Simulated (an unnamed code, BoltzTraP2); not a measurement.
# TlCuI2 (invented, alpha-NaFeO2 type): band edges, effective masses and transport

Aim: where do the bands of TlCuI2 (invented, alpha-NaFeO2 type) have their extrema, how heavy are electrons and holes, and what Seebeck coefficient follows?

Method: DFT PBEsol, scalar-relativistic, plane waves, PAW, in the unnamed code.

### 1. Set-up

The structure is trigonal, space group R-3m (No. 166). Conventional cell: a = 4.716 Å, b = 4.716 Å, c = 23.106 Å, α = 90.00°, β = 90.00°, γ = 120.00°. Nearest to Cu lie 6 I at 3.33 Å. Nearest to Tl lie 6 I at 3.33 Å. Nearest to I lie 3 Tl at 3.33 Å and 3 Cu at 3.33 Å. Farther neighbours and most contacts between anions are not listed.

Coordinates:

```cif
data_structure
_symmetry_space_group_name_H-M 'R-3m:H'
_symmetry_Int_Tables_number 166
_cell_length_a 4.7164
_cell_length_b 4.7164
_cell_length_c 23.1056
_cell_angle_alpha 90.000
_cell_angle_beta 90.000
_cell_angle_gamma 120.000
_cell_volume 445.11
loop_
_atom_site_label
_atom_site_type_symbol
_atom_site_symmetry_multiplicity
_atom_site_Wyckoff_symbol
_atom_site_fract_x
_atom_site_fract_y
_atom_site_fract_z
_atom_site_occupancy
Cu1 Cu 3 a 0.00000 0.00000 0.00000 1
Tl1 Tl 3 b 0.66667 0.33333 0.83333 1
I1 I 6 c 0.33333 0.66667 0.91667 1
```

### 2. A first look on a coarse mesh

A coarse mesh with broad smearing shows cheaply whether there is a gap and how far the cell is from rest. The later settings follow from it.

File input.yaml:

```yaml
crystal:
  lattice:
    - [2.358201, 1.361508, 7.701853]
    - [-2.358201, 1.361508, 7.701853]
    - [0.0, -2.723016, 7.701853]
  atoms:
    - { symbol: Cu, position: [1.0, 0.0, 0.0] }
    - { symbol: Tl, position: [0.5, 0.5, 0.5] }
    - { symbol: I, position: [0.25, 0.25, 0.25] }
    - { symbol: I, position: [0.75, 0.75, 0.75] }
kpoints:
  mp_grid: { grid: [6, 6, 6] }
hamiltonian:
  xc: pbesol
scf:
  occupations: { method: gaussian, width: 0.1 }
output:
  forces: true
  stress: true
  eigenvalues: true
```

Started as:

```console
$ dft run input.yaml --threads 2 --pin off --max-ram 5120MiB --backend cpu --events-out ev --progress --plain --runs-dir out
```

Numbers of over 12 decimals in the logs are rounded to 6 here.

The log of the run:

```text
basis.fft_grid_basis auto: the FFT boxes are laid along the combinations [[1, 0, -1], [0, 1, -1], [0, 0, 1]] of the cell's own vectors, 4.716, 4.716 and 8.169 Å long. The dense box has 32×32×60 points. Along the cell's own vectors, as sized, it would have 60×60×60, 3.52 times as many. Of the 12 symmetry operations that the crystal satisfies within crystal.symmetry.tolerance (time reversal apart; of a slab, those that [...]
Engine: dft, x86_64-unknown-linux-gnu
Pseudopotentials: kind: paw
Pseudopotential: Cu, paw, valence charge 19, recommended cutoff 420 eV (normal), Cu.paw
Pseudopotential: Tl, paw, valence charge 13, recommended cutoff 420 eV (normal), Tl.paw
Pseudopotential: I, paw, valence charge 17, recommended cutoff 420 eV (normal), I.paw
Functional definition: PBEsol
  exchange = pbesol_x
  correlation = pbesol_c
Crystal: 4 atoms, lattice volume = 148.370 Å³
Basis set: ecut = 420 eV, 2917 PW (Γ), FFT grids on a1−a3, a2−a3, a3, exchange–correlation on 64×64×120 points (8 copies of the dense FFT grid, shifted against one another)
Bands: 40, of which v1, the nominal top of the filled ones, is band 33 counted from 1 (32 counted from 0)
Symmetry: 12 space group operations
Space group: R-3m (ITA 166), of the structure as read, at distance tolerance 5.3e-5 Å
k-points: 32 of 216
Non-local potential: Cu, projectors of the file, l = 0: 3, l = 1: 2, l = 2: 3, l = 3: 1
Non-local potential: Tl, projectors of the file, l = 0: 2, l = 1: 2, l = 2: 2, l = 3: 1
Non-local potential: I, projectors of the file, l = 0: 2, l = 1: 2, l = 2: 2, l = 3: 2
PAW form: soft (Blöchl's): semilocal exchange-correlation on the pseudo side does not see the compensation charge
PAW frozen core: Cu, regenerated for the run's functional, and the local potential with it (the file was generated under x = pbe(κ = 0.804, μ = 0.219515), c = pbe(β = 0.066725))
PAW frozen core: Tl, regenerated for the run's functional, and the local potential with it (the file was generated under x = pbe(κ = 0.804, μ = 0.219515), c = pbe(β = 0.066725))
PAW frozen core: I, regenerated for the run's functional, and the local potential with it (the file was generated under x = pbe(κ = 0.804, μ = 0.219515), c = pbe(β = 0.066725))
PAW one-centre angular grid: Cu, 590 points (default); XC on 64 Gauss nodes
PAW one-centre angular grid: Tl, 590 points (default); XC on 64 Gauss nodes
PAW one-centre angular grid: I, 590 points (default); XC on 64 Gauss nodes
Initial density: superposition of atomic densities (neutral atoms: chi_scale 0, normalization atom), corrected by the library's trained network
Initial wavefunctions: pseudopotential atomic-orbital guess
Functional: x = pbesol(κ = 0.804, μ = 0.123457), c = pbesol(β = 0.046)
SCF iter   1: F=—  HF=-32748.727680 eV  |F-HF|=—  |Δ(HF+E_count)|=         —  Δρ=4.64e-3  dr2=2.78e-2  ethr=1.77e-3  ⟨swp⟩=8.9  Hψ=5576  notcnv=0  defer=1
preconditioner: auto → Resta (q_TF=auto, 2.384 Å⁻¹)  ε∞=5.0  [insulator: Δε(μ)=1.101 eV  Ē_g=9.396 eV  σ=0.100 eV  W_gap=1.00  n_scr=28 (ndim 8)  ℏωp=18.8 eV  f_vac=0.095  D(μ)=0.00/eV (n_scr^D=0)  ε∞_Penn≈5.0]
SCF iter   2: F=—  HF=-32748.722576 eV  |F-HF|=—  |Δ(HF+E_count)|=   5.10e-3  Δρ=2.32e-3  dr2=1.02e-2  ethr=4.22e-5  ⟨swp⟩=2.0  Hψ=2612  notcnv=0  defer=2
SCF iter   3: F=—  HF=-32748.720395 eV  |F-HF|=—  |Δ(HF+E_count)|=   2.18e-3  Δρ=1.70e-3  dr2=3.16e-3  ethr=1.54e-5  ⟨swp⟩=2.0  Hψ=2255  notcnv=0
automatic band count: iteration 3 solves 39 bands in place of 40: the levels show a gap, and the empty bands left out lie too high to hold charge; the band table lists the bands solved (type scf.n_extra_bands for more)
SCF iter   4: F=—  HF=-32748.719874 eV  |F-HF|=—  |Δ(HF+E_count)|=   5.21e-4  Δρ=7.67e-4  dr2=7.60e-4  ethr=4.79e-6  ⟨swp⟩=2.0  Hψ=1366  notcnv=0
SCF iter   5: F=—  HF=-32748.719810 eV  |F-HF|=—  |Δ(HF+E_count)|=   6.43e-5  Δρ=1.63e-4  dr2=3.89e-5  ethr=1.15e-6  ⟨swp⟩=2.0  Hψ=1545  notcnv=0
SCF iter   6: F=—  HF=-32748.719833 eV  |F-HF|=—  |Δ(HF+E_count)|=   2.32e-5  Δρ=3.03e-5  dr2=2.92e-6  ethr=5.90e-8  ⟨swp⟩=2.0  Hψ=1583  notcnv=0
SCF iter   7: F=—  HF=-32748.719835 eV  |F-HF|=—  |Δ(HF+E_count)|=   1.99e-6  Δρ=8.25e-6  dr2=2.08e-7  ethr=4.42e-9  ⟨swp⟩=2.0  Hψ=1759  notcnv=0
SCF iter   8: F=-32748.719835 eV  HF=-32748.719835 eV  |F-HF|=5.57e-9  |Δ(HF+E_count)|=   1.79e-7  Δρ=3.66e-6  dr2=2.75e-8  ethr=1.52e-10  ⟨swp⟩=10.4  Hψ=5614  notcnv=0
SCF 1 converged in 8 iterations: F = -32748.719835 eV  dr2 = 2.75e-8
  greatest PAW one-centre occupation: 1.000 electrons in one spin orbital (limit 2), on the Cu atom at site 0 (counted from 0), in its partial waves of l = 1
SCF converged after 8 iterations
Free energy (F): -32748.719835 eV
Harris-Foulkes:  -32748.719835 eV  (|F-HF|=5.57e-9)
Internal energy: -32748.719835 eV  (E = F + TS)
E sigma→0 (E₀):  -32748.719835 eV
Fermi energy:    5.968187 eV
--- Per-component energies (eV) ---
  E_band       = -1354.665408
  E_kinetic    = 1007.484944
  E_local      = -10990.053776  (includes V_loc(G=0)·N_el)
  E_nonlocal   = 559.049514
  E_hartree    = 5084.933694
  E_xc         = -565.500906
  E_vxc        = -505.244440  (∫ρ·V_xc dr)
  E_paw        = -21137.469583  (= ΣΔE_a)
  E_vpaw       = -1595.782549  (= ΣTr[D̂ρ^β])
  E_aug_tail   = 0.000252  (compensation charges beyond the density's cutoff)
  E_ewald      = -6708.232726
  E_core_change = 1.068751  (= ΣΔE_core)
  E_smearing   = -0.000000  (= −TS)
  E_closure    = 0.000000  (closes the sum)
  Σ components = -32748.719835   (vs F -32748.719835, Δ=0.00e0)
--- Forces (eV/Å), atoms counted from 1 ---
  atom   1  Cu     0.00000000     0.00000000    -0.00000000
  atom   2  Tl    -0.00000000     0.00000000     0.00000000
  atom   3  I      0.00000000     0.00000000     1.10532253
  atom   4  I      0.00000000    -0.00000000    -1.10532253
  max |Σ_I F_I| component: 4.44e-16 eV/Å
--- Stress (GPa, compression-positive) ---
       -2.929253       0.000000       0.000000
        0.000000      -2.929253      -0.000000
        0.000000      -0.000000      -3.251762
  P = ⅓ Tr σ = -3.0368 GPa (-30.368 kbar)
--- Band table (eV; the first three rows and the last of 32) ---
  k-point 0: bands = [... 29 lower, 4.7122, 4.7285, 5.0578, 5.0578, 7.5526, 7.6502, 9.0601, 9.0601, ... 2 higher]
  k-point 1: bands = [... 29 lower, 4.7489, 4.8162, 4.9916, 5.1184, 6.9008, 8.3669, 9.3662, 9.7702, ... 2 higher]
  k-point 2: bands = [... 29 lower, 4.7720, 4.8008, 4.9208, 5.1758, 6.8338, 8.9459, 9.4126, 9.7797, ... 2 higher]
  k-point 31: bands = [... 29 lower, 4.7195, 4.9162, 4.9991, 4.9991, 6.6548, 9.2805, 9.4309, 9.4309, ... 2 higher]
```

The job ended after 4.7 s (2 threads of Intel Xeon 6975P-C (Granite Rapids), shared host; peak memory 0.56 GiB; 7.8 s of CPU time).

The column dr2 measures how far the density is from self-consistency, as an energy; F and HF (Harris–Foulkes) agree once it is small.

This step gave:

* free energy: -32748.7198 eV
* pressure: -3.037 GPa
* energy per atom: -8187.1800 eV
* volume per atom: 37.09 Å³
* VBM k: 0.3333, 0.3333, -0.5
* CBM k: 0, 0, -0.5
* gap on the ground-state mesh: 1.165 eV
* direct gap on the ground-state mesh: 1.596 eV

Force by atom:

| atom | x (eV/Å) | y (eV/Å) | z (eV/Å) | size |
| --- | --- | --- | --- | --- |
| Cu1 | 0.00 | 0.00 | 0.00 | 0.00 |
| Tl2 | 0.00 | 0.00 | 0.00 | 0.00 |
| I3 | 0.00 | 0.00 | 1.11 | 1.11 |
| I4 | 0.00 | 0.00 | -1.11 | 1.11 |

The cell starts stretched (-3.0 GPa), and the mesh shows a gap of 1.17 eV.

### 3. Rough relaxation

The start is far from rest, so a rough relaxation on the coarse mesh comes first.

Edit input.yaml of step 2 so:

```diff
@@ -20 +20,6 @@
   eigenvalues: true
+relax:
+  adjacent_minimum: "off"
+  f_tol: 0.05
+  max_steps: 80
+  cell: { stress_tol: 0.5 }
```

The log of the run:

```text
[...]
Crystal: 4 atoms, lattice volume = 148.370 Å³
Basis set: ecut = 420 eV, 2917 PW (Γ), FFT grids on a1−a3, a2−a3, a3, exchange–correlation on 64×64×120 points (8 copies of the dense FFT grid, shifted against one another)
Bands: 40, of which v1, the nominal top of the filled ones, is band 33 counted from 1 (32 counted from 0)
Symmetry: 12 space group operations
[...]
k-points: 32 of 216
[...]
SCF iter   1: F=—  HF=-32748.727680 eV  |F-HF|=—  |Δ(HF+E_count)|=         —  Δρ=4.64e-3  dr2=2.78e-2  ethr=1.77e-3  ⟨swp⟩=8.9  Hψ=5576  notcnv=0  defer=1
[...]
SCF iter   8: F=-32748.719835 eV  HF=-32748.719835 eV  |F-HF|=5.34e-9  |Δ(HF+E_count)|=   1.79e-7  Δρ=3.62e-6  dr2=2.71e-8  ethr=1.52e-10  ⟨swp⟩=11.3  Hψ=6070  notcnv=0
SCF 1 converged in 8 iterations: F = -32748.719835 eV  dr2 = 2.71e-8
[...]
relax step   1: F+E_penalty+E_count = -32748.71983516 eV  Δ(F+E_penalty+E_count) = +0.000e0 eV  max|allowed force component| = 1.105e0 eV/Å  Δτ_max = 0.0000 Å  P = -3.037 GPa  Ω = 148.370 Å³  (8 SCF iters, dr2 threshold 1.00e-7 eV, accepted)
Crystal: 4 atoms, lattice volume = 140.500 Å³
Basis set: ecut = 420 eV, 2743 PW (Γ), FFT grids on a1−a3, a2−a3, a3, exchange–correlation on 64×64×120 points (8 copies of the dense FFT grid, shifted against one another)
[...]
iter 1 solved again at ethr=3.62e-4 eV; its pass at ethr=3.10e-3 eV (dr2=2.39e-1 eV) is discarded
[...]
SCF iter   7: F=-32749.258924 eV  HF=-32749.258924 eV  |F-HF|=1.84e-7  |Δ(HF+E_count)|=   2.42e-6  Δρ=1.20e-5  dr2=3.14e-7  ethr=6.06e-10  ⟨swp⟩=11.1  Hψ=6430  notcnv=0
SCF 2 converged in 7 iterations: F = -32749.258924 eV  dr2 = 3.14e-7
[...]
relax step   2: F+E_penalty+E_count = -32749.25892371 eV  Δ(F+E_penalty+E_count) = -5.391e-1 eV  max|allowed force component| = 8.256e-1 eV/Å  Δτ_max = 0.1950 Å  P = -3.338 GPa  Ω = 140.500 Å³  energy of the carried Pulay correction = +1.549e-3 eV  (7 SCF iters, dr2 threshold 4.00e-7 eV, accepted)
Crystal: 4 atoms, lattice volume = 128.552 Å³
Basis set: ecut = 420 eV, 2479 PW (Γ), FFT grids on a1−a3, a2−a3, a3, exchange–correlation on 64×64×120 points (8 copies of the dense FFT grid, shifted against one another)
[...]
SCF iter   8: F=-32749.716197 eV  HF=-32749.716197 eV  |F-HF|=7.53e-10  |Δ(HF+E_count)|=   3.15e-7  Δρ=7.19e-6  dr2=4.74e-8  ethr=6.06e-10  ⟨swp⟩=10.8  Hψ=5953  notcnv=0
SCF 3 converged in 8 iterations: F = -32749.716197 eV  dr2 = 4.74e-8
relax step   3: F+E_penalty+E_count = -32749.71619703 eV  Δ(F+E_penalty+E_count) = -4.573e-1 eV  max|allowed force component| = 2.731e-1 eV/Å  Δτ_max = 0.1975 Å  P = -2.212 GPa  Ω = 128.552 Å³  energy of the carried Pulay correction = +4.070e-3 eV  (8 SCF iters, dr2 threshold 4.00e-7 eV, accepted)
[...]
relax step   4: F+E_penalty+E_count = -32749.80900563 eV  Δ(F+E_penalty+E_count) = -9.281e-2 eV  max|allowed force component| = 5.931e-1 eV/Å  Δτ_max = 0.1372 Å  P = +1.253 GPa  Ω = 115.987 Å³  energy of the carried Pulay correction = +6.969e-3 eV  (8 SCF iters, dr2 threshold 4.00e-7 eV, accepted)
[...]
relax step   5: F+E_penalty+E_count = -32749.87497954 eV  Δ(F+E_penalty+E_count) = -6.597e-2 eV  max|allowed force component| = 1.673e-2 eV/Å  Δτ_max = 0.0763 Å  P = -0.123 GPa  Ω = 118.722 Å³  energy of the carried Pulay correction = +6.314e-3 eV  (7 SCF iters, dr2 threshold 4.00e-7 eV, accepted)
[...]
relax step   6: F+E_penalty+E_count = -32749.89728802 eV  Δ(F+E_penalty+E_count) = -2.231e-2 eV  max|allowed force component| = 4.969e-2 eV/Å  Δτ_max = 0.0054 Å  P = +0.020 GPa  Ω = 117.519 Å³  energy of the carried Pulay correction = +6.600e-3 eV  (6 SCF iters, dr2 threshold 4.00e-7 eV, accepted)
[...]
relax step   7: F+E_penalty+E_count = -32749.90332143 eV  Δ(F+E_penalty+E_count) = -6.033e-3 eV  max|allowed force component| = 1.435e-2 eV/Å  Δτ_max = 0.0107 Å  P = +0.073 GPa  Ω = 116.929 Å³  energy of the carried Pulay correction = +6.742e-3 eV  (8 SCF iters, accepted)
Basis set: ecut = 420 eV, 2253 PW (Γ), FFT grids on a1−a3, a2−a3, a3, exchange–correlation on 60×60×120 points (8 copies of the dense FFT grid, shifted against one another)
[...]
SCF iter   6: F=-32749.898638 eV  HF=-32749.898638 eV  |F-HF|=1.38e-9  |Δ(HF+E_count)|=   5.86e-8  Δρ=1.09e-6  dr2=4.50e-10  ethr=6.06e-12  ⟨swp⟩=5.4  Hψ=6175  notcnv=0
SCF 8 converged in 6 iterations: F = -32749.898638 eV  dr2 = 4.50e-10
relax step   8: F+E_penalty+E_count = -32749.89863761 eV  Δ(F+E_penalty+E_count) = +4.684e-3 eV  max|allowed force component| = 1.393e-2 eV/Å  Δτ_max = 0.0000 Å  P = +0.055 GPa  Ω = 116.929 Å³  stress off target by 6.24e-2 GPa  SCF on the basis re-selected at this cell (its energy is not comparable with the rows above)  (6 SCF iters)
basis re-selected at this cell: Δ(F+E_penalty+E_count) = +4.684e-3 eV, ΔP = -0.019 GPa vs the last step (what re-selecting the basis moved, of the pressure what is left beyond the Pulay correction that the steps carried, after the strain that the cell walked since its last selection, with what the two solves' SCF thresholds leave and, on support functions, any second-order correction that the steps lacked; it is no measure of the basis error at this ecutwfc). The dense FFT grid was sized anew with the basis: this SCF ran on 30×30×60 points, the steps before it on 32×32×60, so part of this shift can come from that change (see relax.cell in the input reference). [rest of the remark cut]
SCF converged after 6 iterations
Free energy (F): -32749.898638 eV
[...]
Internal energy: -32749.898638 eV  (E = F + TS)
E sigma→0 (E₀):  -32749.898638 eV
Fermi energy:    9.068870 eV
[...]
--- Forces (eV/Å), atoms counted from 1 ---
  atom   1  Cu     0.00000000     0.00000000     0.00000000
  atom   2  Tl     0.00000000     0.00000000    -0.00000000
  atom   3  I      0.00000000     0.00000000     0.01392845
  atom   4  I     -0.00000000    -0.00000000    -0.01392845
  max |Σ_I F_I| component: 8.42e-30 eV/Å
--- Stress (GPa, compression-positive) ---
        0.062351      -0.000000       0.000000
       -0.000000       0.062351       0.000000
        0.000000       0.000000       0.039091
  P = ⅓ Tr σ = 0.0546 GPa (0.546 kbar)
--- Band table (eV; the first three rows and the last of 32) ---
  k-point 0: bands = [... 29 lower, 7.2634, 7.4655, 8.6567, 8.6567, 11.6343, 12.4623, 13.0805, 13.0805, ... 3 higher]
  k-point 1: bands = [... 29 lower, 7.4838, 7.6658, 8.3107, 8.5017, 11.4373, 12.1932, 13.1688, 13.3097, ... 3 higher]
  k-point 2: bands = [... 29 lower, 7.3990, 7.4868, 8.3221, 8.3639, 10.3990, 10.8429, 13.1105, 13.2371, ... 3 higher]
  k-point 31: bands = [... 29 lower, 7.3894, 8.4279, 8.5944, 8.5944, 10.5981, 12.3437, 13.7513, 13.7513, ... 3 higher]
--- Relaxed structure (7 steps of the walk, 7 accepted, 1 SCFs on fresh bases) ---
  F+E_penalty+E_count = -32749.89863761 eV   max|allowed force component| = 1.393e-2 eV/Å   (the final SCF, on the basis selected at the relaxed cell)
  cell:  # Å, volume = 116.9295 Å³
    - [2.068262, 1.194112, 7.890823]
    - [-2.068262, 1.194112, 7.890823]
    - [0, -2.388223, 7.890823]
  atoms:
    - { symbol: Cu, position: [1.0, 5.551115123125783e-17, 0.0] }
    - { symbol: Tl, position: [0.500000, 0.500000, 0.500000] }
    - { symbol: I, position: [0.269851, 0.269851, 0.269851] }
    - { symbol: I, position: [0.730149, 0.730149, 0.730149] }
```

It took 32 s on 2 threads; peak memory 0.55 GiB.

Relaxation path:

| step | energy less that of the first step (eV) | largest force component (eV/Å) | pressure (GPa) | volume (Å³) |
| --- | --- | --- | --- | --- |
| 1 | 0.0000 | 1.1053 | -3.04 | 148.37 |
| 2 | -0.5391 | 0.8256 | -3.34 | 140.50 |
| 3 | -0.9964 | 0.2731 | -2.21 | 128.55 |
| 4 | -1.0892 | 0.5931 | 1.25 | 115.99 |
| 5 | -1.1551 | 0.0167 | -0.12 | 118.72 |
| 6 | -1.1775 | 0.0497 | 0.02 | 117.52 |
| 7 | -1.1835 | 0.0144 | 0.07 | 116.93 |
| 8* | -1.1788 | 0.0139 | 0.05 | 116.93 |

Relaxation steps marked * repeat the geometry before them on a plane-wave basis chosen anew for their cell, so energy and pressure can jump there.

Forces are held to the 12 operations that the run works with; a distortion that breaks them can't arise in this run.

| cell as run | before | after | change |
| --- | --- | --- | --- |
| a (Å) | 8.169 | 8.244 | +0.9 % |
| b (Å) | 8.169 | 8.244 | +0.9 % |
| c (Å) | 8.169 | 8.244 | +0.9 % |
| α (°) | 33.56 | 29.06 | -13.4 % |
| β (°) | 33.56 | 29.06 | -13.4 % |
| γ (°) | 33.56 | 29.06 | -13.4 % |
| volume (Å³/atom) | 37.09 | 29.23 | -21.2 % |

The atoms that moved most (Å, as changes of fractional coordinates times the final cell):

| atom | dx | dy | dz | length |
| --- | --- | --- | --- | --- |
| I3 | 0.000 | 0.000 | 0.470 | 0.470 |
| I4 | 0.000 | 0.000 | -0.470 | 0.470 |

This step gave:

```yaml
free_energy: -32749.8986 eV
pressure: 0.05460 GPa
energy_per_atom: -8187.4747 eV
volume_per_atom: 29.23 Å³
cbm_k: 0, -0.5, -0.5
gap_on_the_ground_state_mesh: 0.7417 eV
direct_gap_on_the_ground_state_mesh: 0.8755 eV
```

The relaxation ends with a largest force component of 0.014 eV/Å and a pressure of 0.05 GPa.

[end of part 1 of 4]

[Launcher and loader lines and one remark on files are left out of these logs.]

[Logs are printed without paths, hosts, clocks, repeated set-up lines and the standing remarks that a program may print on its own settings, such as how far it seeks lower states.]

[Hosts, paths, dates, database ids (printed as entryN), source tags and the programs' standing remarks are cut or masked in the printed files.]
